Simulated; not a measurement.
# The 1T-PdTe2 bilayer (AA) under a gate, part 2 of 2

Wanted: Fermi level and gate voltage of the 1T-PdTe2 bilayer (AA) as it is charged.

Plane-wave DFT, PBE-D3(BJ), built-in PAW.

So far. Step 9 (Gated layer, added electrons -3×10¹³ per cm², start …): Against the uncharged case this takes -2.02 V.

## 10. Gated layer, added electrons -6×10¹³ per cm²

The input, input.yaml:

```yaml
crystal:
  lattice:
    - [4.002086028, 0.0, 0.0]
    - [-2.001043014, 3.4659081684, 0.0]
    - [0.0, 0.0, 46.3301631305]
  atoms:
    - { symbol: Te, position: [0.6666666667, 0.3333333333, 0.4144168443] }
    - { symbol: Pd, position: [0.0, 0.0, 0.4449006076] }
    - { symbol: Te, position: [0.3333333333, 0.6666666667, 0.4744100046] }
    - { symbol: Te, position: [0.6666666667, 0.3333333333, 0.5255899954] }
    - { symbol: Pd, position: [0.0, 0.0, 0.5550993924] }
    - { symbol: Te, position: [0.3333333333, 0.6666666667, 0.5855831557] }
  periodic: [true, true, false]
  symmetry: { detect: true }
total_charge: 0.083225
kpoints:
  mp_grid: { grid: [42, 42, 1] }
  band_path:
    path: [[0, 0, 0], [0.5, 0, 0], [0.33333333, 0.33333333, 0], [0, 0, 0]]
    npoints: 16
hamiltonian:
  xc: pbe
  dispersion: d3bj
scf:
  occupations: { method: fermi_dirac, width: 0.02585 }
  convergence: { dr2_threshold: 1.0e-10 }
output:
  forces: true
  eigenvalues: true
  dos: { projected: true, e_range: [-3, 3], de: 0.01 }
  write_potential: true
  write_density: true
  volumetric_format: npy
  elf: true
external_charges:
  - { charge: 0, barrier: 10, axis: 3, height: 30.63, sigma: 0.25 }
  - { charge: -0.083225, axis: 3, height: 32.13, sigma: 0.5 }
```

On the command line:

```console
dft run input.yaml --threads 4 --pin off --max-ram 16384MiB --backend cpu --events-out ev --progress --plain --runs-dir out
```

It took 11 min on 4 threads of Arm Neoverse N1, shared host; peak memory 4 GiB; 43 min of CPU time.

The density of states has structure finer than the step of the table below, so its rows give means over 0.1 eV, whole bins alone (the curve runs from -3 to 1.99 eV). Peaks (eV: height): -2.97: 9.96, -2.55: 9.25, -1.74: 9.50, -1.06: 7.86, 0.82: 9.21, 1.36: 8.65, 1.78: 11.6.

Table of density of states by energy, zero at the Fermi level; means over each step:

energy (eV), density of states (states/eV a cell) and a bar from the least value:
```
     -2.9        6.6 ########################
     -2.8        5.5 ###################
     -2.7        5.6 ###################
     -2.6        6.1 #####################
     -2.5        7.5 ############################
     -2.4        6.6 ########################
     -2.3        4.6 ###############
     -2.2        4.7 ###############
     -2.1        5.4 ##################
     -2.0        4.0 ############
     -1.9        4.4 ##############
     -1.8        6.8 #########################
     -1.7        6.6 ########################
     -1.6        4.1 ############
     -1.5        3.8 ###########
     -1.4        3.7 ###########
     -1.3        3.8 ###########
     -1.2        4.1 ############
     -1.1        5.7 ####################
     -1.0        3.9 ###########
     -0.9        4.1 ############
     -0.8        3.1 #######
     -0.7        2.7 ######
     -0.6        2.6 #####
     -0.5        2.1 ###
     -0.4        1.8 #
     -0.3        2.3 ####
     -0.2        2.3 ####
     -0.1        2.9 ######
      0.0        2.5 #####
      0.1        3.7 ##########
      0.2        4.7 ###############
      0.3        4.7 ###############
      0.4        3.6 ##########
      0.5        2.5 #####
      0.6        2.4 ####
      0.7        3.7 ##########
      0.8        6.1 ######################
      0.9        4.8 ################
      1.0        1.5 
      1.1        2.3 ####
      1.2        3.3 ########
      1.3        4.9 ################
      1.4        6.0 #####################
      1.5        3.2 ########
      1.6        5.3 ##################
      1.7        6.5 ########################
      1.8        7.9 ##############################
      1.9        2.7 ######
```

Against the uncharged case this takes -4.08 V.

## 11. Gated layer, added electrons -10×10¹³ per cm²

Changes to input.yaml since step 10:

```diff
@@ -14,3 +14,3 @@
   symmetry: { detect: true }
-total_charge: 0.083225
+total_charge: 0.138709
 kpoints:
@@ -36,2 +36,2 @@
   - { charge: 0, barrier: 10, axis: 3, height: 30.63, sigma: 0.25 }
-  - { charge: -0.083225, axis: 3, height: 32.13, sigma: 0.5 }
+  - { charge: -0.138709, axis: 3, height: 32.13, sigma: 0.5 }
```

Run time: 11 min. Hardware: 4 threads; peak memory 4 GiB.

The density of states has structure finer than the step of the table below, so its rows give means over 0.1 eV, whole bins alone (the curve runs from -3 to 1.99 eV). Peaks (eV: height): -2.95: 10.7, -2.53: 9.28, -1.71: 9.66, 0.17: 8.38, 0.83: 10.1, 1.39: 8.87, 1.81: 10.8.

Density of states against energy, zero at the Fermi level; means over each step:

```
energy (eV)  density of states (states/eV a cell)
       -2.9                                  6.82
       -2.8                                  5.55
       -2.7                                  5.53
       -2.6                                  5.83
       -2.5                                  7.53
       -2.4                                  6.99
       -2.3                                  4.51
       -2.2                                  4.66
       -2.1                                  5.55
       -2.0                                  4.19
       -1.9                                  4.09
       -1.8                                  6.27
       -1.7                                  7.18
       -1.6                                  4.32
       -1.5                                  3.87
       -1.4                                  3.74
       -1.3                                  3.74
       -1.2                                  3.93
       -1.1                                  5.01
       -1.0                                  4.33
       -0.9                                  4.33
       -0.8                                  3.32
       -0.7                                  2.77
       -0.6                                  2.56
       -0.5                                  2.27
       -0.4                                  1.82
       -0.3                                  2.12
       -0.2                                  2.30
       -0.1                                  2.88
        0.0                                  2.61
        0.1                                  2.79
        0.2                                  5.35
        0.3                                  4.58
        0.4                                  4.09
        0.5                                  2.67
        0.6                                  2.28
        0.7                                  3.46
        0.8                                  5.83
        0.9                                  5.53
        1.0                                  1.66
        1.1                                  2.27
        1.2                                  3.04
        1.3                                  4.07
        1.4                                  6.83
        1.5                                  3.27
        1.6                                  4.84
        1.7                                  5.65
        1.8                                  9.01
        1.9                                  3.32
```

Against the uncharged case this takes -6.86 V.

## 12. The series together

This step: plane-wave DFT, PBE-D3(BJ), built-in PAW; charging by gates.

The potential behind each gate is read from every run and counted from the uncharged case.

Voltage on the gate against the layer's Fermi level, from the uncharged case. The gate voltage by added electrons:

```
added electrons (10¹³ per cm²)  gate voltage (V)
                        -10.00             -6.86
                         -6.00             -4.08
                         -3.00             -2.02
                         -1.00            -0.670
                          0.00                 0
                          1.00             0.665
                          3.00              1.98
                          6.00              3.91
                         10.00              6.39
```

Charge step over voltage step between neighbouring densities. Total capacitance against added electrons:

```
added electrons (10¹³ per cm²)  total capacitance (µF/cm²)
                         -8.00                        2.30
                         -4.50                        2.34
                         -2.00                        2.37
                         -0.50                        2.39
                          0.50                        2.41
                          2.00                        2.43
                          4.50                        2.49
                          8.00                        2.59
```

Work function of the face away from the gate. Table of work function of the far face by added electrons:

```
added electrons (1e13 /cm²)  work function of the far face (eV)
                     -10.00                                4.62
                      -6.00                                4.62
                      -3.00                                4.62
                      -1.00                                4.62
                       0.00                                4.62
                       1.00                                4.62
                       3.00                                4.62
                       6.00                                4.62
                      10.00                                4.63
```

By hand: 10¹³ electrons per cm² are 0.001 e/Å², which by Gauss's law end a field of 0.181 V/Å. At 10×10¹³ holes per cm² the field towards a gate is 1.810 V/Å, which over the 5 Å from the outer atoms would drop 9.05 V; the run needs 6.86 V.

## 13. Varying the input

This step: plane-wave DFT, PBE-D3(BJ), built-in PAW.

A run with a changed input: it repeats the earlier run at 1 × 10¹³ added electrons per cm² with scf.occupations.width from 0.02585 removed and scf.occupations.method from fermi_dirac to tetrahedron.

input.yaml, the sections that differ from step 11:

```yaml
total_charge: -0.013871
kpoints:
  mp_grid: { grid: [42, 42, 1] }
scf:
  occupations: { method: tetrahedron }
  convergence: { dr2_threshold: 1.0e-10 }
output:
  forces: true
  eigenvalues: true
  write_potential: true
  write_density: true
  volumetric_format: npy
external_charges:
  - { charge: 0, barrier: 10, axis: 3, height: 30.63, sigma: 0.25 }
  - { charge: 0.013871, axis: 3, height: 32.13, sigma: 0.5 }
# crystal, hamiltonian: as in step 11
```

Wall time 10 min (4 threads); peak memory 4 GiB.

This step gave:

* potential beyond the upper barrier and gate, less the barrier, from the Fermi level: 3.874 eV

```
                                                                                quantity  this run  earlier run  difference
potential beyond the upper barrier and gate, less the barrier, from the Fermi level (eV)     3.874        3.879     -0.0054
```

Nothing in the table moves by 0.01 in its unit. The run took 24 SCF cycles against 14.

## 14. Varying the input: basis.xc_grid = 1 and accuracy = "medium"

Another changed input: it repeats the earlier run at 1 × 10¹³ added electrons per cm² with basis.xc_grid to 1 and accuracy to medium.

Changes to input.yaml since step 13:

```diff
@@ -21,3 +21,3 @@
 scf:
-  occupations: { method: tetrahedron }
+  occupations: { method: fermi_dirac, width: 0.02585 }
   convergence: { dr2_threshold: 1.0e-10 }
@@ -32 +32,4 @@
   - { charge: 0.013871, axis: 3, height: 32.13, sigma: 0.5 }
+basis:
+  xc_grid: 1
+accuracy: medium
```

Elapsed: 9.3 min, on 4 threads; peak memory 4.1 GiB.

This step gave:

```yaml
energy_at_zero_smearing: -41869.7678 eV
potential_beyond_the_upper_barrier_and_gate_less_the_barrier_from_the_fermi_level: 3.879 eV
```

```
                                                                                quantity  this run  earlier run  difference
potential beyond the upper barrier and gate, less the barrier, from the Fermi level (eV)     3.879        3.879           0
```

Nothing in the table moves by 0.01 in its unit. The run took 13 SCF cycles against 14.

## 15. Results

- gap with uncharged gates: none
- gate voltage at 10×10¹³ holes per cm²: -6.86 V
- gate voltage at 10×10¹³ electrons per cm²: +6.39 V
- total capacitance near 8×10¹³ holes per cm²: 2.30 µF/cm²

**Reading.** Putting 10×10¹³ holes per cm² on the layer takes -6.86 V on the gate; how far the Fermi level moves against the bands is taken for single layers without spin and with an even electron count alone. Plates 5 Å apart would give 1.77 µF/cm² in vacuum; the computed total runs from 2.3 to 2.59 µF/cm². A value over that of the plates means that the screening charge has its centre outside the outer atoms; a low density of states works the other way. Few carriers sample few k-points, so the slopes at the lowest densities depend on the mesh and on the temperature. The gates are charged sheets behind model barriers, not atoms. The main runs have no spin polarisation; a magnetic state could lie lower and would change these results. Spin-orbit coupling is left out, which matters for the bands of elements this heavy. After relaxation neighbouring layers come as close as 2.4 Å along the normal, so they are bonded in part and no longer a van der Waals stack.

[Logs are printed without paths, hosts, clocks, repeated set-up lines and the standing remarks that a program may print on its own settings, such as how far it seeks lower states.]

[Hosts, paths, dates, database ids (printed as entryN), source tags and the programs' standing remarks are cut or masked in the printed files.]

[Maps of the electrostatic potential energy from the program leave out the sawtooth potential of an applied field or a dipole correction, so their vacuum need not be flat; planar profiles and work functions include it.]

[The density of states shown here was stored with 400 of the rows of the run's finer table, so its peaks can read low, often by over a quarter, or be missed, and its means over a window can be off by a tenth or more.]
